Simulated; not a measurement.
Computed results, one entry a study.

### Converging the field response of a BaZrO3 (001), BaO faces film

The cell holds 12 atoms: 3 Ba, 7 O and 2 Zr. Its edges and angles: a = 4.190 Å, b = 4.190 Å, c = 26.380 Å, α = 90.0°, β = 90.0°, γ = 90.0°. It derives from BaZrO3 (perovskite BaZrO3). Vacuum lies along c.

```yaml
method: plane-wave DFT, PBE, built-in PAW (and 4 further levels or steps)
program: unnamed code
settings_of_one_run: compound BaZrO3, prototype perovskite, face (001), BaO faces, units 2, setting first choice
cost: 21 runs, 5.9 min in all on 2 threads of Intel Xeon 6975P-C (Granite Rapids), shared host (the runs of this entry)
notes: The program’s warnings: xc potential rough in thin density. The film is symmetric and its atoms are held, so the dipole is the electronic response to the field alone. Times of a few seconds on a shared host rank the settings only roughly.
equivalent_conductor_thickness_first_choice: 9.480 Å
equivalent_conductor_thickness_cutoff_600_ev: 9.482 Å
equivalent_conductor_thickness_mesh_1x1: 11.35 Å
equivalent_conductor_thickness_mesh_2x2: 9.649 Å
equivalent_conductor_thickness_vacuum_26_a: 9.479 Å
equivalent_conductor_thickness_scf_threshold_1e_04_ev: 9.707 Å
equivalent_conductor_thickness_lda_dft_paw_420_ev: 9.428 Å
equivalent_conductor_thickness_r2scan_dft_paw_500_ev: 9.199 Å
```

The first choice gives 9.48 Å. Numerical settings off by more than 1 % against it: mesh 1x1 (+19.7 %), mesh 2x2 (+1.8 %) and SCF threshold 1e-04 eV (+2.4 %).

[Logs are printed without paths, hosts, clocks, repeated set-up lines and the standing remarks that a program may print on its own settings, such as how far it seeks lower states.]

[Hosts, paths, dates, database ids (printed as entryN), source tags and the programs' standing remarks are cut or masked in the printed files.]

[Maps of the electrostatic potential energy from the program leave out the sawtooth potential of an applied field or a dipole correction, so their vacuum need not be flat; planar profiles and work functions include it.]
